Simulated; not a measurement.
# 1T-PtTe2 5 layers, AA: dipole of the cell against applied field, fitted and tested on a withheld row

System: 1T-PtTe2 5 layers, AA, 10 Te and 5 Pt in the cell. Cell as run: a = 4.037, b = 4.037, c = 41.220 Å, angles 90.0, 90.0, 120.0°, 15 atoms. From the study “5-layer 1T-PtTe2 (AA) in a perpendicular field”.

Method: plane-wave DFT, PBE-D4, built-in PAW; response to a field along the normal, atoms held. The program's warnings: xc potential rough in thin density. There is no gap over 0.03 eV, with or without the field. The main runs have no spin polarisation; a magnetic state could lie lower and would change these results. Spin-orbit coupling is left out, which matters for the bands of elements this heavy.

The table, with one value held back:

```csv
applied field (V/Å),dipole of the cell (e·Å)
-0.25,-0.505
-0.03,-0.061
0,0.000
0.03,0.061
0.15,?
0.25,0.505
```

Q: What dipole of the cell should the row at applied field = 0.15 V/Å hold? Fit a suitable law to the other rows.

**Law.** In a weak field the induced dipole is proportional to the field, so the points should lie on a straight line whose intercept is the permanent dipole. In symbols, p = c0 + c1 F, with dipole of the cell in e·Å.

**Fit.** Least squares on 5 rows: the means are 0 for F and -2.2204e-17 for the value; the sums about the means are Sxx = 0.1268 and Sxy = 0.25616. So c1 = Sxy/Sxx = 2.02019 and c0 = -2.2204e-17 − c1 × 0 = 0.

```csv
applied field (V/Å),computed,fit,computed − fit
-0.25,-0.505,-0.5050,0.0000
-0.03,-0.061,-0.0606,-0.0004
0,0.000,0.0000,0.0000
0.03,0.061,0.0606,0.0004
0.25,0.505,0.5050,0.0000
```

The slope, 2.02 e Å²/V, is the response of the cell; times 14.40 eV Å it is a polarisability volume α of 29.1 Å³. Over the cell's area of 14.11 Å², 4πα/A = 25.9 Å, which in a slab model is d (1 − 1/ε).

**Prediction.** At applied field = 0.15 V/Å the law predicts 0.3030 e·Å. The computed value is 0.303 e·Å, within one unit of its last digit of the prediction. The row lies between fitted rows, so this is an interpolation. The miss is of the size of the rounding of the printed values.

Wall times in the study that this comes from, which may hold more runs than are used here (PBE-D4, Te2Pt, 15 atoms, k-mesh 12×12×1, cutoff 420 eV), all on 8 threads of Intel Xeon Platinum 8581C at 2.10GHz (Emerald Rapids), shared host:

| run | runs | wall time |
| --- | --- | --- |
| SCF, bands and DOS | 2 | 64 to 69 s each |
| SCF and bands | 4 | 51 to 54 s each |

[Logs are printed without paths, hosts, clocks, repeated set-up lines and the standing remarks that a program may print on its own settings, such as how far it seeks lower states.]

[Hosts, paths, dates, database ids (printed as entryN), source tags and the programs' standing remarks are cut or masked in the printed files.]

[Maps of the electrostatic potential energy from the program leave out the sawtooth potential of an applied field or a dipole correction, so their vacuum need not be flat; planar profiles and work functions include it.]
